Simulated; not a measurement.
# Generalised stacking fault on (110) of a LiCl-LiBr solid solution (56 atoms): cheaper and dearer calculations compared, part 3 of 3

Aim: see how far forces, energy, pressure and gap of generalised stacking fault on (110) of a LiCl-LiBr solid solution (56 atoms) move when the settings change, and what each change costs. A setting counts as converged where the r.m.s. difference of forces stays under 1 % of the r.m.s. force.

Kohn-Sham DFT, PBE, PAW (set soft_2), plane waves.

The cell: 28 Li, 10 Br and 18 Cl. The cell is under 6 Å thick along one periodic direction. The host structure and its lattice constant were typed by rule, without a check against the phase diagram.

So far. Step 7 (A run with a doubtful setting): The fault in the input: tetrahedra on support functions (support_functions.accuracy = "low", scf.mixing.beta = 0.2, scf.occupations.method = "tetrahedron" and scf.occupations.width removed). The fix is to go back to the occupations of the reference. Step 8 (A repeat): Forces differ from the reference by 0 meV/Å r.m.s., 1.0e-4 % of their size.

**10. The reference in detail (continued)**

Valence density in the ca plane at fractional y = 0.000, with atoms of Li and Br and Cl within 0.2 Å of it. It is the smooth field of the valence electrons, not physical close to the nuclei.

Ten steps, logarithmic in the rise over the least value, from '0' (0.0 e/Å³) to '9' (7.6 e/Å³), each cell a mean:
```
05995000000389500010016850011110453012221113
04885000000389600000038970000001797200000169
11331112211145201111016750011001797100000169
21001244542100013443211211233211243112221036
42001356664200135665420002455532000134443100
42002465565200146656531013566653101256665310
42002465565200146536531013663663101356466310
31001356664200135666521013565653101356466410
20000234442100024555320002466642001246665310
02552012221133112232111101234321000134543200
05995000000389500010016850011110353012221013
04884000000389600000038970000001797200000069
11331122221156301111016750011001797100000169
31001245542100013443211211233211353112221036
42001356664200135665420002455531000134443100
42102465565200146656531013566653101246665310
42002465565200146636531014663663101356566410
32001356664200135666521013665653101356466410
21000234442100024555320002466642000246665310
12552012211033112232111101234321000134543200
```
Columns run along c (16.0 Å, from fractional 0.39 to 1.00 of the cell), rows up along a (7.4 Å). Atoms in or near the plane, at fractional coordinates: Li at (0.99, 0.88), Li at (0.43, 0.95), Cl at (0.50, 0.69), Li at (0.57, 0.93), Cl at (0.64, 0.67), Li at (0.71, 0.91), Cl at (0.78, 0.65), Li at (0.85, 0.89), Cl at (0.92, 0.63), Li at (0.99, 0.38), Li at (0.42, 0.45), Cl at (0.50, 0.19), Li at (0.57, 0.43), Cl at (0.64, 0.17) and more.

Mean Löwdin charges: Br -0.55, Cl -0.63, Li +0.66 e (they miss 0.62 % of the electrons, so they add up to more than the cell's charge).

**11. Structure statistics**

Bonds and neighbours are counted at the geometry of the runs.

Density 2.63 g/cm³, 18.40 Å³ an atom.

Pair distribution functions g(r), in bins of 0.2 Å:

```
r (Å)  total  Li-Li  Li-Cl  Li-Br  Cl-Cl  Cl-Br  Br-Br
 2.20   0.20   0.00   0.16   0.86   0.00   0.00   0.00
 2.40   0.00   0.00   0.00   0.00   0.00   0.00   0.00
 2.60   6.05   0.00  12.45  11.45   0.00   0.00   0.00
 2.80   0.00   0.00   0.00   0.00   0.00   0.00   0.00
 3.00   0.00   0.00   0.00   0.00   0.00   0.00   0.00
 3.20   0.00   0.00   0.00   0.00   0.00   0.00   0.00
 3.40   0.26   0.35   0.07   0.36   0.00   0.38   1.36
 3.60   0.35   0.46   0.00   0.00   0.75   1.18   0.60
 3.80   5.55  11.30   0.00   0.00  12.05  10.00  10.05
 4.00   0.13   0.26   0.00   0.00   0.16   0.28   0.51
 4.20   0.00   0.00   0.00   0.00   0.00   0.00   0.00
 4.40   0.11   0.22   0.00   0.00   0.00   0.24   0.85
 4.60   2.61   0.00   5.30   5.05   0.00   0.00   0.00
 4.80   0.27   0.18   0.28   0.50   0.00   0.39   0.00
 5.00   0.03   0.00   0.03   0.11   0.00   0.00   0.00
 5.20   1.43   2.82   0.00   0.06   3.27   2.29   3.54
 5.40   0.10   0.04   0.14   0.24   0.00   0.00   0.00
 5.60   0.05   0.00   0.08   0.14   0.00   0.00   0.00
 5.80   3.88   0.13   8.00   7.02   0.00   0.14   0.50
 6.00   0.84   0.06   1.53   1.75   0.00   0.18   0.00
 6.20   0.04   0.06   0.02   0.07   0.00   0.06   0.00
 6.40   3.98   7.75   0.16   0.32   8.01   7.80   6.70
 6.60   0.19   0.19   0.15   0.27   0.12   0.21   0.37
 6.80   0.02   0.00   0.02   0.09   0.00   0.00   0.00
 7.00   0.14   0.28   0.00   0.00   0.21   0.33   0.34
 7.20   0.07   0.14   0.00   0.00   0.00   0.31   0.00
 7.40   1.49   2.80   0.13   0.30   2.93   2.63   2.98
 7.60   0.05   0.09   0.00   0.00   0.09   0.08   0.28
```

Bonds by pair of elements; cutoffs follow the first minimum of g(r), held within bounds set by covalent radii, and pairs that aren't listed don't count as bonded:

```
pair A-B  cutoff (Å)  bonds  mean length (Å)  spread (Å)  shortest (Å)  B about A  A about B
   Li-Cl        3.06    107             2.63       0.036          2.28       3.82       5.94
   Li-Br        3.02     57             2.61       0.084          2.24       2.04        5.7
```

How many atoms have how many bonded neighbours:

```
element  mean  5   6
     Br   5.7  3   7
     Cl  5.94  1  17
     Li  5.86  4  24
```

By these cutoffs 70 % of Br atoms have 6, 94 % of Cl atoms have 6 and 86 % of Li atoms have 6 bonded neighbours.

The surroundings of Li33, whose charge lies farthest from its element's mean, nearest first, numbered as they follow in the input and with coordinates relative to it.

```
atom      x      y      z  distance (Å)  bonds  Löwdin charge (e)     Fx     Fy  Fz (eV/Å)
Li33   0.00   0.00   0.00          0.00      6               0.63  -0.12   0.00      -0.13
Cl32  -1.85   0.02  -1.85          2.62      6              -0.63  -0.04  -0.01      -0.08
Br20   0.00   2.63  -0.01          2.63      6              -0.55  -0.04   0.07       0.04
Br48   1.86   0.03   1.87          2.63      6              -0.55   0.07  -0.04       0.08
Br20   0.00  -2.64  -0.01          2.64      6              -0.55  -0.04   0.07       0.04
Br46   1.87   0.03  -1.86          2.64      6              -0.54   0.05  -0.04      -0.01
Br34  -1.87   0.00   1.87          2.64      6              -0.54   0.01   0.03       0.06
 Li5  -1.85  -2.62  -1.86          3.70      6               0.67  -0.15   0.00      -0.14
```

The column of bonds counts only the pairs Li-Cl within 3.06 Å, Li-Br within 3.02 Å; other neighbours, such as metal atoms beside each other in a compound, aren't counted, and periodic images can show an atom twice.

**12. What came out**

```yaml
free_energy_per_atom: -948.0196 eV/atom
density: 2.63 g/cm³
pressure: 0.7708 GPa
r_m_s_force_component: 0.2111 eV/Å
spacing_of_highest_filled_and_lowest_empty_level: 5.452 eV
wall_time_of_the_6_dft_runs: 7 min
```

What this shows: Tightening the reference moves its forces by 0.0051 % with the preset high at the same cutoff, within the tolerance. No finished run tests a higher cutoff or a denser k-mesh on its own, so convergence there is open. Of the other numerical variants, support functions high (0.019 %) stays within 1 % of the reference; Γ point alone (12 %) lies over 1 %. The change to functional revPBE moves the forces by 6.1 meV/Å r.m.s. (2.9 %). At 56 atoms the run with support functions high takes roughly 4.7 times the time of plane waves (whose run also made extra analyses, so the like-for-like ratio is larger), in 18 SCF cycles against 6. Differences between support functions and plane waves include what basis error the plane-wave run still has.

Between filled and empty levels lie 5.45 eV on the run's k-points; the mesh holds the band edges only if they fold onto it, so the gap at this level can be narrower or closed, while semilocal functionals tend to narrow gaps against experiment. With the cutoffs above, 70 % of Br atoms have 6, 94 % of Cl atoms have 6 and 86 % of Li atoms have 6 bonded neighbours.

What to keep in mind: The geometry was built by rule, was displaced at random and isn't relaxed at this level: its force components are 0.21 eV/Å r.m.s.

Measured cost of this study's runs, whether or not they are used above (Li14Br5Cl9, 56 atoms, cutoff 420 eV), all on 4 threads of Arm Neoverse V2, shared host:

| run | level | k-mesh | runs | wall time |
| --- | --- | --- | --- | --- |
| SCF and DOS | PBE | 2×3×1 | 3 | 46 to 50 s each |
| SCF and DOS | revPBE | 2×3×1 | 1 | 45 s |
| SCF | PBE, high-accuracy support functions | 2×3×1 | 1 | 3.7 min |
| SCF and DOS (altered settings) | PBE | 1×1×1 | 1 | 5.5 s |

[Logs are printed without paths, hosts, clocks, repeated set-up lines and the standing remarks that a program may print on its own settings, such as how far it seeks lower states.]

[Hosts, paths, dates, database ids (printed as entryN), source tags and the programs' standing remarks are cut or masked in the printed files.]
